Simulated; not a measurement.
# Screening in Cs2PbI2Cl2 (I4/mmm)

How strongly does Cs2PbI2Cl2 (I4/mmm) screen? Routes: perturbation theory, a sum over states and the RPA step of G0W0.

Calculated with an electronic-structure code; linear response on PBE, plane waves, PAW.

### Step 1. Set-up

It takes space group I4/mmm (No. 139, tetragonal). The conventional cell has a = 5.768 Å, b = 5.768 Å, c = 19.486 Å, α = 90.00°, β = 90.00°, γ = 90.00°. Nearest to Cs lie 4 Cl at 3.86 Å and 5 I at 3.94 to 4.13 Å. Nearest to Pb lie 4 Cl at 2.88 Å and 2 I at 3.24 Å. Nearest to I lie 1 Pb at 3.24 Å and 5 Cs at 3.94 to 4.13 Å. Cl has 2 Pb at 2.88 Å and 4 Cs at 3.86 Å nearest. Farther neighbours and most contacts between anions are not listed.

The cell and positions are those that the Materials Project relaxed with its own functionals (PBE, PBE+U or r2SCAN), kept fixed. Spin-orbit coupling is left out unless a step names it.

### Step 2. Response to a homogeneous field

The response to a uniform field gives ε∞, a yardstick for the screening that GW builds on its mesh.

This step: dielectric response by perturbation theory, PBE, plane waves, PAW; PAW set soft_1.

Contents of input.yaml:

```yaml
crystal:
  lattice:
    - [-2.8838975, 2.8838975, 9.7428095]
    - [2.8838975, -2.8838975, 9.7428095]
    - [2.8838975, 2.8838975, -9.7428095]
  atoms:
    - { symbol: Cs, position: [0.368645, 0.368645, 0.0] }
    - { symbol: Cs, position: [0.631355, 0.631355, 0.0] }
    - { symbol: Pb, position: [0.0, 0.0, 0.0] }
    - { symbol: I, position: [0.166328, 0.166328, 0.0] }
    - { symbol: I, position: [0.833672, 0.833672, 0.0] }
    - { symbol: Cl, position: [0.5, 0.0, 0.5] }
    - { symbol: Cl, position: [0.0, 0.5, 0.5] }
kpoints:
  mp_grid: { grid: [6, 6, 6] }
hamiltonian:
  xc: pbe
  pseudopotentials: { kind: paw, paw: { folder: soft_1 } }
scf:
  occupations: { method: fixed }
dielectric: {}
```

Command:

```
> dft run input.yaml --threads 2 --pin off --max-ram 92160MiB --backend cuda --events-out ev --progress --plain --runs-dir out --devices 1 --max-vram 13GiB
```

Numbers of over 12 decimals in the logs are rounded to 6 here.

Log:

```text
GPUs: using 1 of 1 available (devices: 1).
Engine: dft, x86_64-unknown-linux-gnu
Pseudopotentials: kind: paw
Pseudopotential: Cs, paw, valence charge 9, recommended cutoff 420 eV (normal), soft_1/Cs.paw
Pseudopotential: Pb, paw, valence charge 14, recommended cutoff 420 eV (normal), soft_1/Pb.paw
Pseudopotential: I, paw, valence charge 17, recommended cutoff 420 eV (normal), soft_1/I.paw
Pseudopotential: Cl, paw, valence charge 7, recommended cutoff 420 eV (normal), soft_1/Cl.paw
Functional definition: PBE
  parameter kappa = 0.804
  parameter beta = 0.066725
  exchange = pbe_x(kappa = kappa, mu = beta*pi^2/3)
  correlation = pbe_c(beta = beta)
device memory: the entry about to start is reckoned to put 4.2 GiB on a device that reports 46.2 GiB free (of which the cap on the GPU budget leaves the run 13.0 GiB)
GPU FFT provider: cuFFT
GPU libraries: cuBLAS 13.8.2, cuFFT 12.4.0, cuSOLVER 12.3.4
Crystal: 7 atoms, lattice volume = 324.119 Å³
Basis set: ecut = 420 eV, 6401 PW (Γ), exchange–correlation on 144×144×144 points (8 copies of the dense FFT grid, shifted against one another)
Bands: 48, of which v1, the nominal top of the filled ones, is band 40 counted from 1 (39 counted from 0)
Symmetry: 16 space group operations
k-points: 68 of 216 (irreducible under 2 space group operations, time reversal used)
Non-local potential: Cs, projectors of the file, l = 0: 3, l = 1: 2, l = 2: 2, l = 3: 2
Non-local potential: Pb, projectors of the file, l = 0: 2, l = 1: 2, l = 2: 2, l = 3: 1
Non-local potential: I, projectors of the file, l = 0: 2, l = 1: 2, l = 2: 2, l = 3: 1
Non-local potential: Cl, projectors of the file, l = 0: 2, l = 1: 2, l = 2: 1
PAW form: soft (Blöchl's): semilocal exchange-correlation on the pseudo side does not see the compensation charge
PAW one-centre angular grid: Cs, 194 points (default); XC on 64 Gauss nodes
PAW one-centre angular grid: Pb, 590 points (default); XC on 64 Gauss nodes
PAW one-centre angular grid: I, 590 points (default); XC on 64 Gauss nodes
PAW one-centre angular grid: Cl, 110 points (default); XC on 64 Gauss nodes
Initial density: superposition of atomic densities (chi_scale 0.1, normalization cell, long waves kept (reshape's long-wave potential 0.20 eV rms))
Initial wavefunctions: pseudopotential atomic-orbital guess
GPU buffer pool allocated for 373248 grid points (all kernels)
GPU transforms: local potential and band sums: pruned to the plane-wave sphere, on 72×72×72
Functional: x = pbe(κ = 0.804, μ = 0.219515), c = pbe(β = 0.066725)
SCF iter   1: F=—  HF=-40449.165158 eV  |F-HF|=—  |Δ(HF+E_count)|=         —  Δρ=2.63e-2  dr2=8.67e0  ethr=3.10e-3  ⟨swp⟩=6.6  Hψ=11862  notcnv=0  defer=385
preconditioner: auto → Resta (q_TF=auto, 2.161 Å⁻¹)  ε∞=2.9  [insulator: Δε(μ)=1.119 eV  Ē_g=11.342 eV  n_scr=50 (ndim 8)  ℏωp=15.4 eV  f_vac=0.073  ε∞_Penn≈2.9]
SCF iter   2: F=—  HF=-40446.551045 eV  |F-HF|=—  |Δ(HF+E_count)|=    2.61e0  Δρ=1.10e-2  dr2=1.69e0  ethr=3.10e-3  ⟨swp⟩=5.0  Hψ=6259  notcnv=0  defer=347
SCF iter   3: F=—  HF=-40445.859232 eV  |F-HF|=—  |Δ(HF+E_count)|=   6.92e-1  Δρ=3.71e-3  dr2=1.40e-1  ethr=2.11e-3  ⟨swp⟩=4.2  Hψ=5819  notcnv=0  defer=358
SCF iter   4: F=—  HF=-40445.818364 eV  |F-HF|=—  |Δ(HF+E_count)|=   4.09e-2  Δρ=1.53e-3  dr2=1.07e-2  ethr=1.75e-4  ⟨swp⟩=4.1  Hψ=5692  notcnv=0  defer=408
SCF iter   5: F=—  HF=-40445.820831 eV  |F-HF|=—  |Δ(HF+E_count)|=   2.47e-3  Δρ=4.86e-4  dr2=1.37e-3  ethr=1.33e-5  ⟨swp⟩=4.0  Hψ=6230  notcnv=0  defer=408
SCF iter   6: F=—  HF=-40445.820973 eV  |F-HF|=—  |Δ(HF+E_count)|=   1.42e-4  Δρ=1.43e-4  dr2=9.93e-5  ethr=1.72e-6  ⟨swp⟩=2.6  Hψ=6002  notcnv=0  defer=408
SCF iter   7: F=—  HF=-40445.821119 eV  |F-HF|=—  |Δ(HF+E_count)|=   1.46e-4  Δρ=3.13e-5  dr2=6.94e-6  ethr=1.24e-7  ⟨swp⟩=2.0  Hψ=4561  notcnv=0  defer=408
SCF iter   8: F=—  HF=-40445.821406 eV  |F-HF|=—  |Δ(HF+E_count)|=   2.87e-4  Δρ=1.06e-5  dr2=6.54e-7  ethr=8.68e-9  ⟨swp⟩=2.0  Hψ=4825  notcnv=0  defer=408
SCF iter   9: F=—  HF=-40445.821408 eV  |F-HF|=—  |Δ(HF+E_count)|=   2.11e-6  Δρ=2.66e-6  dr2=2.13e-8  ethr=8.17e-10  ⟨swp⟩=3.0  Hψ=6437  notcnv=0  defer=408
SCF iter  10: F=—  HF=-40445.821408 eV  |F-HF|=—  |Δ(HF+E_count)|=   4.49e-8  Δρ=1.02e-6  dr2=4.65e-9  ethr=2.66e-11  ⟨swp⟩=2.0  Hψ=5811  notcnv=0  defer=408
SCF iter  11: F=—  HF=-40445.821408 eV  |F-HF|=—  |Δ(HF+E_count)|=   6.77e-9  Δρ=2.89e-7  dr2=4.72e-10  ethr=5.81e-12  ⟨swp⟩=2.0  Hψ=5811  notcnv=0  defer=408
SCF iter  12: F=-40445.821408 eV  HF=-40445.821408 eV  |F-HF|=2.18e-11  |Δ(HF+E_count)|=  7.71e-10  Δρ=9.12e-8  dr2=3.81e-11  ethr=1.00e-12  ⟨swp⟩=20.0  Hψ=19992  notcnv=0
SCF 1 converged in 12 iterations: F = -40445.821408 eV  dr2 = 3.81e-11
  greatest PAW one-centre occupation: 0.999 electrons in one spin orbital (limit 2), on the I atom at site 4 (counted from 0), in its partial waves of l = 2
the response reads at least the filled bands of the reference SCF and the lowest empty band at each k-point, and that SCF's band table does not vouch for those bands. The notice of the band table in this run's record says why
device memory: the entry about to start is reckoned to put 1.4 GiB on a device that reports 44.1 GiB free (of which the cap on the GPU budget leaves the run 12.7 GiB)
NSCF: frozen V_eff on 1 k-points
device memory: the entry about to start is reckoned to put 1.4 GiB on a device that reports 44.2 GiB free (of which the cap on the GPU budget leaves the run 12.7 GiB)
NSCF: frozen V_eff on 1 k-points
device memory: the entry about to start is reckoned to put 1.4 GiB on a device that reports 44.3 GiB free (of which the cap on the GPU budget leaves the run 12.7 GiB)
NSCF: frozen V_eff on 1 k-points
device memory: the entry about to start is reckoned to put 0.1 GiB (of the 0.5 GiB reckoned in all, the device holds 0.4 GiB already) on a device that reports 44.3 GiB free (of which the cap on the GPU budget leaves the run 12.7 GiB)
device memory: the entry about to start is reckoned to put 5.4 GiB (of the 5.8 GiB reckoned in all, the device holds 0.4 GiB already) on a device that reports 44.1 GiB free (of which the cap on the GPU budget leaves the run 12.6 GiB)
DFPT response loops at Γ: preconditioner auto → Resta (q_TF=auto, 2.161 Å⁻¹)  ε∞=4.9 (no band partly filled); β = 1.00, the filter's whole step (`scf.mixing.beta` (0.50) is not read by the response loops at its default; to damp them type it under 1.00, their step now; it binds the ground state too); Broyden in place of MSR1
── the response to a field inside a basis, on 6×6×8 k-points: an SCF that follows is theirs, and a resumed run solves both again ──
device memory: the entry about to start is reckoned to put 1.7 GiB on a device that reports 50.7 GiB free (of which the cap on the GPU budget leaves the run 12.7 GiB)
GPU FFT provider: cuFFT
GPU libraries: cuBLAS 13.8.2, cuFFT 12.4.0, cuSOLVER 12.3.4
Bands: 41, of which v1, the nominal top of the filled ones, is band 40 counted from 1 (39 counted from 0)
k-points: 84 of 288 (irreducible under 4 space group operations)
Initial density: handed on by an earlier stage of this run
Initial wavefunctions: pseudopotential atomic-orbital guess (no wavefunctions were taken with the density)
GPU buffer pool allocated for 373248 grid points (all kernels)
GPU transforms: band sums: pruned to the plane-wave sphere, on 72×72×72
Eigensolver: Dense (84 Hₖ)
SCF iter   1: F=—  HF=-40445.487860 eV  |F-HF|=—  |Δ(HF+E_count)|=         —  Δρ=3.30e-4  dr2=1.47e-4  ethr=1.00e-1
preconditioner: auto → Resta (q_TF=auto, 2.161 Å⁻¹)  ε∞=3.2  [insulator: Δε(μ)=2.539 eV  Ē_g=10.519 eV  n_scr=50 (ndim 8)  ℏωp=15.4 eV  f_vac=0.134  ε∞_Penn≈3.2]
SCF iter   2: F=—  HF=-40445.487921 eV  |F-HF|=—  |Δ(HF+E_count)|=   6.13e-5  Δρ=1.80e-4  dr2=5.27e-5  ethr=1.84e-7
SCF iter   3: F=—  HF=-40445.487952 eV  |F-HF|=—  |Δ(HF+E_count)|=   3.04e-5  Δρ=1.95e-5  dr2=1.40e-6  ethr=6.59e-8
SCF iter   4: F=—  HF=-40445.487953 eV  |F-HF|=—  |Δ(HF+E_count)|=   1.08e-6  Δρ=5.53e-6  dr2=1.59e-7  ethr=1.75e-9
SCF iter   5: F=-40445.487953 eV  HF=-40445.487953 eV  |F-HF|=1.27e-8  |Δ(HF+E_count)|=   2.96e-7  Δρ=1.18e-6  dr2=7.89e-9  ethr=1.99e-10
SCF 1 converged in 5 iterations: F = -40445.487953 eV  dr2 = 7.89e-9
device memory: the entry about to start is reckoned to put 0.1 GiB (of the 0.8 GiB reckoned in all, the device holds 0.7 GiB already) on a device that reports 51.7 GiB free (of which the cap on the GPU budget leaves the run 12.2 GiB)
device memory: the entry about to start is reckoned to put 8.8 GiB (of the 8.8 GiB reckoned in all, the device holds 0.1 GiB already) on a device that reports 51.1 GiB free (of which the cap on the GPU budget leaves the run 11.9 GiB)
DFPT response loops at Γ: mixed as the last ones told, above
SCF converged after 12 iterations
Free energy (F): -40445.821408 eV
Harris-Foulkes:  -40445.821408 eV  (|F-HF|=2.18e-11)
Internal energy: -40445.821408 eV  (E = F + TS)
E sigma→0 (E₀):  -40445.821408 eV
Fermi energy:    2.853236 eV
--- Per-component energies (eV) ---
  E_band       = -1114.748014
  E_kinetic    = 1201.448459
  E_local      = -7939.357764  (includes V_loc(G=0)·N_el)
  E_nonlocal   = 644.638275
  E_hartree    = 3395.779320
  E_xc         = -997.319952
  E_vxc        = -869.817564  (∫ρ·V_xc dr)
  E_paw        = -31397.298916  (= ΣΔE_a)
  E_vpaw       = -943.213422  (= ΣTr[D̂ρ^β])
  E_aug_tail   = -0.004810  (compensation charges beyond the density's cutoff)
  E_ewald      = -5353.706020
  E_smearing   = -0.000000  (= −TS)
  E_closure    = 0.000000  (closes the sum)
  Σ components = -40445.821408   (vs F -40445.821408, Δ=0.00e0)
--- Band table (eV; the first three rows and the last of 68) ---
  k-point 0: bands = [... 36 lower, 2.1644, 2.1906, 2.3739, 2.3739, 6.8386, 7.1144, 7.8394, 7.9631, ... 4 higher]
  k-point 1: bands = [... 36 lower, 2.1216, 2.1354, 2.3361, 2.3522, 6.9323, 7.3818, 7.7276, 7.7594, ... 4 higher]
  k-point 2: bands = [... 36 lower, 2.0780, 2.2079, 2.2596, 2.5726, 6.2640, 6.2683, 6.5618, 8.2701, ... 4 higher]
  k-point 67: bands = [... 36 lower, 2.1969, 2.3367, 2.3367, 2.4712, 6.6489, 7.4734, 7.5605, 7.6411, ... 4 higher]
--- Dielectric response (ions clamped): 3 representative field directions + reference, inside a basis on a mesh of 288 k-points (Σ response iterations 18) ---
  ε∞ (high-frequency dielectric tensor):
        3.397758     0.000000     0.000000
        0.000000     3.397758     0.000000
        0.000000     0.000000     3.656619
  Born effective charges Z* (e; rows j = field, columns β = displacement):
    site 0:
         1.31419   -0.00000   -0.00000
         0.00000    1.31419   -0.00000
        -0.00000   -0.00000    1.30735
    site 1:
         1.31419   -0.00000    0.00000
         0.00000    1.31419    0.00000
         0.00000   -0.00000    1.30735
    site 2:
         3.63612   -0.00000   -0.00000
        -0.00000    3.63612    0.00000
        -0.00000    0.00000    3.42789
    site 3:
        -0.92429    0.00000    0.00000
        -0.00000   -0.92429   -0.00000
         0.00000    0.00000   -2.27970
    site 4:
        -0.92429    0.00000   -0.00000
        -0.00000   -0.92429    0.00000
         0.00000   -0.00000   -2.27970
    site 5:
        -0.80748    0.00000    0.00000
        -0.00000   -3.60845   -0.00000
        -0.00000    0.00000   -0.74160
    site 6:
        -3.60845   -0.00000    0.00000
         0.00000   -0.80748   -0.00000
         0.00000    0.00000   -0.74160
  Z* charge neutrality: 2.937e-2 e pre-enforcement
  solved inside a basis spanned on kpoints, on 6×6×8 k-points, its susceptibility summed on 8×8×10: ε∞ is read to err by 1.8e-2, Z* by 2.6e-2 e (field_mesh: kpoints solves on kpoints); Z* is corrected for what the basis lacks
```

Elapsed: 3.9 min, on 1 × NVIDIA H100 80GB HBM3 (shared by 6 runs) with 2 threads of AMD EPYC 7R13 (Zen 3), shared host; peak memory 5.6 GiB; 6.7 min of CPU time.

Numbers from this step:

```yaml
stated_error_of_eps_infinity: 0.018
```

One over ε∞ averages 0.29, somewhat over the quarter of exact exchange in PBE0.

High-frequency dielectric tensor:

```
3.40 0.00 0.00
0.00 3.40 0.00
0.00 0.00 3.66
```

Born effective charge (e), principal values of the symmetric part by kind of site:

```
atom  atoms with these values    low  middle   high   mean
 Cs1                        2   1.31    1.31   1.31   1.31
 Pb3                        1   3.43    3.64   3.64   3.57
  I4                        2  -2.28   -0.92  -0.92  -1.38
 Cl6                        2  -3.61   -0.81  -0.74  -1.72
```

In full for Cs1:

```
1.31 0.00 0.00
0.00 1.31 0.00
0.00 0.00 1.31
```

(Part 1 of 2 ends here.)

[Paths, hosts, dates, memory and timing lines, banners, echoed tables and standing remarks are left out of the program output.]

[Logs are printed without paths, hosts, clocks, repeated set-up lines and the standing remarks that a program may print on its own settings, such as how far it seeks lower states.]

[Runs of the session that timed out or met a known fault of the program may be left out.]

[Cells called generated may have been cut or substituted from an entry of the Crystallography Open Database or the Materials Project.]

[Hosts, paths, dates, database ids (printed as entryN), source tags and the programs' standing remarks are cut or masked in the printed files.]
